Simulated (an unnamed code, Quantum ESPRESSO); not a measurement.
# honeycomb SiGe, 1 layer: capacitance across a vacuum gap, part 2 of 4

How does the Fermi level of honeycomb SiGe, 1 layer move as charge is added against a counter-electrode?

Quantum ESPRESSO 7.5; plane-wave DFT, PBEsol, GBRV ultrasoft pseudopotentials; geometry by the unnamed code with PAW datasets.

So far: The structure; Geometry from the unnamed code.

**3. SCF with pw.x: charge -0.0405 e**

ESM with bc3 puts vacuum below and a metal electrode at the cell's upper end, z = c/2, which holds the counter charge and sets the zero of potential. tot_charge counts missing electrons, so a negative value adds electrons. The energies and forces that the log prints for charged cells are not used here.

Level of this step: plane-wave DFT, PBEsol, GBRV ultrasoft pseudopotentials (Quantum ESPRESSO 7.5).

Contents of q0.in:

```
&control
  prefix = 'q0'
  outdir = './out'
  pseudo_dir = './pseudo'
  calculation = 'scf'
  tprnfor = .true.
/
&system
  ibrav = 0
  nat = 2
  ntyp = 2
  ecutwfc = 40
  ecutrho = 200
  occupations = 'smearing'
  smearing = 'fd'
  degauss = 0.004
  assume_isolated = 'esm'
  esm_bc = 'bc3'
  tot_charge = -0.0405
/
&electrons
  conv_thr = 1e-08
  mixing_beta = 0.4
  electron_maxstep = 120
  mixing_mode = 'local-TF'
/
ATOMIC_SPECIES
  Ge  72.6300  ge_pbesol_v1.4.uspp.F.UPF
  Si  28.0850  si_pbesol_v1.uspp.F.UPF
CELL_PARAMETERS angstrom
  3.94116749013940 0.00000000000000 -0.00000000000000
  -1.97058374506970 3.41315116703008 -0.00000000000000
  -0.00000000000000 -0.00000000000000 16.58000000000000
ATOMIC_POSITIONS crystal
  Ge  0.666666666667 0.333333333333 0.163461514958
  Si  0.333333333333 0.666666666667 0.198420270326
K_POINTS automatic
  24 24 1 0 0 0
```

Started as:

```
$ OMP_NUM_THREADS=1 mpirun -n 4 pw.x -nk 4 -in q0.in > q0.out
```

Log:

```text
Program PWSCF v.7.5 starts
[citation notice left out]

     Parallel version (MPI & OpenMP), running on       4 processor cores
     Number of MPI processes:                 4
     Threads/MPI process:                     1

     MPI processes distributed on     1 nodes
[...]
Current dimensions of program PWSCF are:
     Max number of different atomic species (ntypx) = 10
     Max number of k-points (npk) =  40000
     Max angular momentum in pseudopotentials (lmaxx) =  4
     Message from routine setup:
     using ibrav=0 with symmetry is DISCOURAGED, use correct ibrav instead

     K-points division:     npool     =       4
     Subspace diagonalization in iterative solution of the eigenvalue problem:
     a serial algorithm will be used

     G-vector sticks info
     --------------------
     sticks:   dense  smooth     PW     G-vecs:    dense   smooth      PW
     Sum         757     595    187                71901    51181    8307

     Using Slab Decomposition

     bravais-lattice index     =            0
     lattice parameter (alat)  =       7.4477  a.u.
     unit-cell volume          =    1505.0868 (a.u.)^3
     number of atoms/cell      =            2
     number of atomic types    =            2
     number of electrons       =        18.04
     number of Kohn-Sham states=           13
     kinetic-energy cutoff     =      40.0000  Ry
     charge density cutoff     =     200.0000  Ry
     scf convergence threshold =      1.0E-08
     mixing beta               =       0.4000
     number of iterations used =            8  local-TF  mixing
     Exchange-correlation= SLA  PW   PSX  PSC
                           (   1   4  10   8   0   0   0)

     Effective Screening Medium Method
     =================================
     Boundary Conditions: Vacuum-Slab-Metal
     total charge in unit cell        =  -0.0405
     grid points for fit at edges     =        4

     celldm(1)=   7.447727  celldm(2)=   0.000000  celldm(3)=   0.000000
     celldm(4)=   0.000000  celldm(5)=   0.000000  celldm(6)=   0.000000

     crystal axes: (cart. coord. in units of alat)
               a(1) = (   1.000000   0.000000  -0.000000 )
               a(2) = (  -0.500000   0.866025  -0.000000 )
               a(3) = (  -0.000000  -0.000000   4.206875 )

     reciprocal axes: (cart. coord. in units 2 pi/alat)
               b(1) = (  1.000000  0.577350  0.000000 )
               b(2) = (  0.000000  1.154701  0.000000 )
               b(3) = (  0.000000  0.000000  0.237706 )

     PseudoPot. # 1 for Ge read from file:
     ./pseudo/ge_pbesol_v1.4.uspp.F.UPF
     Pseudo is Ultrasoft + core correction, Zval = 14.0
     Generated by new atomic code, or converted to UPF format
     Using radial grid of  873 points,  6 beta functions with:
                l(1) =   0
                l(2) =   0
                l(3) =   1
                l(4) =   1
                l(5) =   2
                l(6) =   2
     Q(r) pseudized with  8 coefficients,  rinner =    1.400   1.400   1.400
                                                       1.400   1.400

     PseudoPot. # 2 for Si read from file:
     ./pseudo/si_pbesol_v1.uspp.F.UPF
     Pseudo is Ultrasoft + core correction, Zval =  4.0
     Generated by new atomic code, or converted to UPF format
     Using radial grid of  899 points,  6 beta functions with:
                l(1) =   0
                l(2) =   0
                l(3) =   1
                l(4) =   1
                l(5) =   2
                l(6) =   2
     Q(r) pseudized with  8 coefficients,  rinner =    0.900   0.900   0.900
                                                       0.900   0.900

     atomic species   valence    mass     pseudopotential
     Ge               14.00    72.63000     Ge( 1.00)
     Si                4.00    28.08500     Si( 1.00)

      6 Sym. Ops. (no inversion) found

   Cartesian axes

     site n.     atom                  positions (alat units)
         1        Ge     tau(   1) = (   0.5000000   0.2886751   0.6876622  )
         2        Si     tau(   2) = (  -0.0000000   0.5773503   0.8347293  )

     number of k points=    61  Fermi-Dirac smearing, width (Ry)=  0.0040
                       cart. coord. in units 2pi/alat
        k(    1) = (   0.0000000   0.0000000   0.0000000), wk =   0.0034722
        k(    2) = (   0.0000000   0.0481125   0.0000000), wk =   0.0208333
        k(    3) = (   0.0000000   0.0962250   0.0000000), wk =   0.0208333
        k(    4) = (   0.0000000   0.1443376   0.0000000), wk =   0.0208333
        k(    5) = (   0.0000000   0.1924501   0.0000000), wk =   0.0208333
        k(    6) = (   0.0000000   0.2405626   0.0000000), wk =   0.0208333
        k(    7) = (   0.0000000   0.2886751   0.0000000), wk =   0.0208333
        k(    8) = (   0.0000000   0.3367877   0.0000000), wk =   0.0208333
        k(    9) = (   0.0000000   0.3849002   0.0000000), wk =   0.0208333
        k(   10) = (   0.0000000   0.4330127   0.0000000), wk =   0.0208333
[...]
k(   61) = (   0.3333333   0.5773503   0.0000000), wk =   0.0069444

     Dense  grid:    71901 G-vectors     FFT dimensions: (  36,  36, 144)

     Smooth grid:    51181 G-vectors     FFT dimensions: (  30,  30, 128)

     Initial potential from superposition of free atoms

     starting charge      17.9985, renormalised to      18.0405

     negative rho (up, down):  4.567E-04 0.000E+00
     Starting wfcs are   13 randomized atomic wfcs

     Self-consistent Calculation

     iteration #  1     ecut=    40.00 Ry     beta= 0.40
     Davidson diagonalization with overlap
     ethr =  1.00E-02,  avg # of iterations =  7.2

     Threshold (ethr) on eigenvalues was too large:
     Diagonalizing with lowered threshold

     Davidson diagonalization with overlap
     c_bands:  1 eigenvalues not converged
     c_bands:  1 eigenvalues not converged
     c_bands:  1 eigenvalues not converged
     c_bands:  1 eigenvalues not converged
     c_bands:  1 eigenvalues not converged
     c_bands:  1 eigenvalues not converged
     ethr =  1.99E-04,  avg # of iterations = 15.7

     negative rho (up, down):  1.339E-04 0.000E+00

     total energy              =    -222.66991863 Ry
     estimated scf accuracy    <       0.05866808 Ry

     iteration #  2     ecut=    40.00 Ry     beta= 0.40
[...]
c_bands:  1 eigenvalues not converged
     c_bands:  1 eigenvalues not converged
     c_bands:  1 eigenvalues not converged
     c_bands:  2 eigenvalues not converged
     c_bands:  1 eigenvalues not converged
     c_bands:  1 eigenvalues not converged
     c_bands:  1 eigenvalues not converged
[...]
negative rho (up, down):  4.518E-07 0.000E+00

[...]
total energy              =    -222.66368028 Ry
     estimated scf accuracy    <       0.00139576 Ry

     iteration #  5     ecut=    40.00 Ry     beta= 0.40
[...]
c_bands:  1 eigenvalues not converged
     c_bands:  1 eigenvalues not converged
[...]
negative rho (up, down):  2.261E-07 0.000E+00

[...]
total energy              =    -222.66291135 Ry
     estimated scf accuracy    <       0.00115635 Ry

     iteration #  6     ecut=    40.00 Ry     beta= 0.40
[...]
c_bands:  1 eigenvalues not converged
     c_bands:  1 eigenvalues not converged
     c_bands:  1 eigenvalues not converged
[...]
negative rho (up, down):  3.064E-07 0.000E+00

[...]
total energy              =    -222.66278665 Ry
     estimated scf accuracy    <       0.00036162 Ry

     iteration #  7     ecut=    40.00 Ry     beta= 0.40
[...]
c_bands:  2 eigenvalues not converged
     c_bands:  2 eigenvalues not converged
     c_bands:  1 eigenvalues not converged
     c_bands:  2 eigenvalues not converged
     c_bands:  1 eigenvalues not converged
     c_bands:  2 eigenvalues not converged
     c_bands:  3 eigenvalues not converged
[...]
negative rho (up, down):  6.272E-07 0.000E+00

[...]
total energy              =    -222.66297926 Ry
     estimated scf accuracy    <       0.00023970 Ry

     iteration #  8     ecut=    40.00 Ry     beta= 0.40
[...]
c_bands:  1 eigenvalues not converged
     c_bands:  1 eigenvalues not converged
     c_bands:  1 eigenvalues not converged
     c_bands:  1 eigenvalues not converged
     c_bands:  2 eigenvalues not converged
[...]
negative rho (up, down):  4.282E-06 0.000E+00

[...]
total energy              =    -222.66281161 Ry
     estimated scf accuracy    <       0.00018145 Ry

     iteration #  9     ecut=    40.00 Ry     beta= 0.40
[...]
c_bands:  1 eigenvalues not converged
     c_bands:  1 eigenvalues not converged
     c_bands:  1 eigenvalues not converged
     c_bands:  1 eigenvalues not converged
[...]
negative rho (up, down):  4.576E-04 0.000E+00

[...]
total energy              =    -222.66301825 Ry
     estimated scf accuracy    <       0.00011061 Ry

     iteration # 10     ecut=    40.00 Ry     beta= 0.40
[...]
c_bands:  1 eigenvalues not converged
     c_bands:  1 eigenvalues not converged
     c_bands:  1 eigenvalues not converged
[...]
negative rho (up, down):  1.151E-03 0.000E+00

[...]
total energy              =    -222.66320637 Ry
     estimated scf accuracy    <       0.00009491 Ry

     iteration # 11     ecut=    40.00 Ry     beta= 0.40
[...]
c_bands:  1 eigenvalues not converged
     c_bands:  1 eigenvalues not converged
     c_bands:  1 eigenvalues not converged
[...]
negative rho (up, down):  8.935E-04 0.000E+00

[...]
total energy              =    -222.66312408 Ry
     estimated scf accuracy    <       0.00003985 Ry

     iteration # 12     ecut=    40.00 Ry     beta= 0.40
[...]
negative rho (up, down):  5.932E-04 0.000E+00

[...]
total energy              =    -222.66306522 Ry
     estimated scf accuracy    <       0.00000528 Ry

     iteration # 13     ecut=    40.00 Ry     beta= 0.40
[...]
negative rho (up, down):  5.030E-04 0.000E+00

[...]
total energy              =    -222.66305384 Ry
     estimated scf accuracy    <       0.00000123 Ry

     iteration # 14     ecut=    40.00 Ry     beta= 0.40
[...]
negative rho (up, down):  4.832E-04 0.000E+00

[...]
total energy              =    -222.66298625 Ry
     estimated scf accuracy    <       0.00000060 Ry

     iteration # 15     ecut=    40.00 Ry     beta= 0.40
[...]
negative rho (up, down):  5.014E-04 0.000E+00

[...]
total energy              =    -222.66298758 Ry
     estimated scf accuracy    <       0.00000009 Ry

     iteration # 16     ecut=    40.00 Ry     beta= 0.40
[...]
negative rho (up, down):  4.977E-04 0.000E+00

[...]
total energy              =    -222.66298982 Ry
     estimated scf accuracy    <       0.00000002 Ry

     iteration # 17     ecut=    40.00 Ry     beta= 0.40
[...]
negative rho (up, down):  5.023E-04 0.000E+00

[...]
total energy              =    -222.66298389 Ry
     estimated scf accuracy    <       0.00000001 Ry

     iteration # 18     ecut=    40.00 Ry     beta= 0.40
[...]
negative rho (up, down):  5.038E-04 0.000E+00

[...]
End of self-consistent calculation

          k = 0.0000 0.0000 0.0000 (  6477 PWs)   bands (ev):

   -27.0896 -27.0735 -27.0735 -27.0491 -27.0491 -13.9639  -6.0019  -3.5312
    -3.5312  -1.6069  -0.4647   0.7405   0.7406

          k = 0.0000 0.0481 0.0000 (  6457 PWs)   bands (ev):

   -27.0895 -27.0735 -27.0734 -27.0491 -27.0490 -13.9443  -5.9952  -3.7748
    -3.5727  -1.3805  -0.4484   0.7183   0.8182

          k = 0.0000 0.0962 0.0000 (  6437 PWs)   bands (ev):

   -27.0892 -27.0737 -27.0733 -27.0491 -27.0487 -13.8856  -5.9857  -4.2875
    -3.6878  -0.9506  -0.4051   0.7104   1.0415

          k = 0.0000 0.1443 0.0000 (  6459 PWs)   bands (ev):

   -27.0888 -27.0740 -27.0731 -27.0493 -27.0482 -13.7882  -6.0242  -4.8113
    -3.8538  -0.6584  -0.3451   0.8828   1.3854

          k = 0.0000 0.1925 0.0000 (  6471 PWs)   bands (ev):

   -27.0882 -27.0743 -27.0729 -27.0494 -27.0475 -13.6527  -6.2529  -5.1317
    -4.0462  -0.6397  -0.2904   1.2090   1.4652

          k = 0.0000 0.2406 0.0000 (  6479 PWs)   bands (ev):

   -27.0875 -27.0747 -27.0726 -27.0495 -27.0468 -13.4802  -6.7317  -5.1623
    -4.2449  -0.7849  -0.2557   1.3249   2.3112

[...]
the Fermi energy is    -2.4377 ev

!    total energy              =    -222.66298198 Ry
     estimated scf accuracy    <          1.9E-09 Ry
     smearing contrib. (-TS)   =      -0.00019727 Ry
     internal energy E=F+TS    =    -222.66278471 Ry

     The total energy is F=E-TS. E is the sum of the following terms:
     one-electron contribution =   -1790.09261080 Ry
     hartree contribution      =     902.86267021 Ry
     xc contribution           =     -61.74036506 Ry
     ewald contribution        =     726.30752094 Ry

     convergence has been achieved in  18 iterations

     negative rho (up, down):  5.038E-04 0.000E+00

     Forces acting on atoms (cartesian axes, Ry/au):

     atom    1 type  1   force =     0.00000000    0.00000000    0.00352947
     atom    2 type  2   force =    -0.00000000   -0.00000000   -0.00335636

     Total force =     0.004871     Total SCF correction =     0.000327

[...]
=------------------------------------------------------------------------------=
   JOB DONE.
=------------------------------------------------------------------------------=
[...]
```

Numbers from this step:

| Item | Value |
| --- | --- |
| Fermi energy | -2.438 eV |
| vacuum line at the lower end of the cell, over the Fermi level | 4.302 eV |
| slope of the potential above | -0.5447 eV/Å |
| vacuum line at the upper end of the cell, over the Fermi level | 2.436 eV |

Electrostatic potential energy of an electron; zero at the Fermi level. Potential energy, planar mean against z:

z (Å), potential energy, planar mean (eV) and a bar from the least value:
```
       -8        4.3 ##############################
       -7        4.3 ##############################
       -6        4.3 ##############################
       -5        4.3 ##############################
       -4        4.3 ##############################
       -3        4.3 ##############################
       -2        4.3 ##############################
       -1        4.3 ##############################
        0        4.3 ##############################
        1        3.9 #############################
        2       -1.1 #####################
        3      -13.0 
        4       -0.8 #####################
        5        3.8 #############################
        6        3.7 #############################
        7        3.1 ############################
        8        2.6 ###########################
```

The run needed 18 iterations to bring the estimated error under 1e-08 Ry.

Inside the slab this potential holds the local part of the pseudopotentials, which can be repulsive at the nuclei; only its value in the vacuum has a meaning of its own.

Gauss's law asks for a slope of 180.95 q/A = -0.545 eV/Å in the gap; the run gives -0.545.

**4. Self-consistent run: charge -0.0203 e**

The charge is stepped; where the run before has converged, its density is the start.

q1.in is the input of step 3 with these lines changed:

```diff
@@ -1,3 +1,3 @@
 &control
-  prefix = 'q0'
+  prefix = 'q1'
   outdir = './out'
@@ -18,3 +18,3 @@
   esm_bc = 'bc3'
-  tot_charge = -0.0405
+  tot_charge = -0.0203
 /
@@ -25,2 +25,3 @@
   mixing_mode = 'local-TF'
+  startingpot = 'file'
 /
```

Started as:

```
$ cp -r out/q0.save out/q1.save
$ OMP_NUM_THREADS=1 mpirun -n 4 pw.x -nk 4 -in q1.in > q1.out
```

Log:

```text
[banner, memory and clock lines left out]
Program PWSCF v.7.5 starts
[...]
Message from routine setup:
[...]
number of electrons       =        18.02
     number of Kohn-Sham states=           13
     kinetic-energy cutoff     =      40.0000  Ry
     charge density cutoff     =     200.0000  Ry
[...]
number of k points=    61  Fermi-Dirac smearing, width (Ry)=  0.0040
[...]
Dense  grid:    71901 G-vectors     FFT dimensions: (  36,  36, 144)
[...]
The initial density is read from file :
[...]
negative rho (up, down):  5.032E-04 0.000E+00
     Starting wfcs are   13 randomized atomic wfcs
[...]
negative rho (up, down):  4.681E-04 0.000E+00
[...]
estimated scf accuracy    <       0.00594416 Ry
[...]
negative rho (up, down):  4.597E-04 0.000E+00
[...]
estimated scf accuracy    <       0.00261170 Ry
[...]
negative rho (up, down):  2.428E-04 0.000E+00
[...]
estimated scf accuracy    <       0.00022339 Ry
[...]
negative rho (up, down):  2.515E-04 0.000E+00
[...]
estimated scf accuracy    <       0.00010766 Ry
[...]
negative rho (up, down):  2.531E-04 0.000E+00
[...]
estimated scf accuracy    <       0.00010832 Ry
[...]
negative rho (up, down):  2.533E-04 0.000E+00
[...]
estimated scf accuracy    <       0.00010355 Ry
[...]
negative rho (up, down):  3.628E-04 0.000E+00
[...]
estimated scf accuracy    <       0.00007011 Ry
[...]
negative rho (up, down):  3.571E-04 0.000E+00
[...]
estimated scf accuracy    <       0.00040307 Ry
[...]
negative rho (up, down):  3.404E-04 0.000E+00
[...]
estimated scf accuracy    <       0.00045712 Ry
[...]
negative rho (up, down):  3.515E-04 0.000E+00
[...]
estimated scf accuracy    <       0.00034224 Ry
[...]
negative rho (up, down):  3.793E-04 0.000E+00
[...]
estimated scf accuracy    <       0.00013099 Ry
[...]
negative rho (up, down):  3.857E-04 0.000E+00
[...]
estimated scf accuracy    <       0.00001864 Ry
[...]
negative rho (up, down):  3.825E-04 0.000E+00
[...]
estimated scf accuracy    <       0.00000195 Ry
[...]
negative rho (up, down):  3.876E-04 0.000E+00
[...]
estimated scf accuracy    <       0.00000052 Ry
[...]
negative rho (up, down):  4.283E-04 0.000E+00
[...]
estimated scf accuracy    <       0.00000106 Ry
[...]
negative rho (up, down):  4.756E-04 0.000E+00
[...]
estimated scf accuracy    <       0.00000171 Ry
[...]
negative rho (up, down):  4.854E-04 0.000E+00
[...]
estimated scf accuracy    <       0.00000008 Ry
[...]
negative rho (up, down):  4.879E-04 0.000E+00
[...]
estimated scf accuracy    <       0.00000004 Ry
[...]
negative rho (up, down):  5.158E-04 0.000E+00
[...]
the Fermi energy is    -3.4652 ev
!    total energy              =    -222.65855424 Ry
     estimated scf accuracy    <          8.6E-09 Ry
     smearing contrib. (-TS)   =      -0.00013526 Ry
     internal energy E=F+TS    =    -222.65841898 Ry
[...]
one-electron contribution =   -1788.82024891 Ry
     hartree contribution      =     901.58540939 Ry
     xc contribution           =     -61.73110040 Ry
     ewald contribution        =     726.30752094 Ry
     convergence has been achieved in  19 iterations
     negative rho (up, down):  5.158E-04 0.000E+00
[...]
Total force =     0.005475     Total SCF correction =     0.000049
[...]
```

This step gave:

```
Fermi energy                                                   : -3.465 eV
vacuum line at the lower end of the cell, over the Fermi level : 4.368 eV
slope of the potential above                                   : -0.2727 eV/Å
vacuum line at the upper end of the cell, over the Fermi level : 3.465 eV
```

The electrode's potential over the Fermi level goes from 2.436 to 3.465 eV, the far face's from 4.302 to 4.368 eV.

[end of part 2 of 4]

[Logs are printed without paths, hosts, clocks, repeated set-up lines and the standing remarks that a program may print on its own settings, such as how far it seeks lower states.]

[Hosts, paths, dates, database ids (printed as entryN), source tags and the programs' standing remarks are cut or masked in the printed files.]

[Maps of the electrostatic potential energy from the unnamed code leave out the sawtooth potential of an applied field or a dipole correction, so their vacuum need not be flat; planar profiles and work functions include it.]
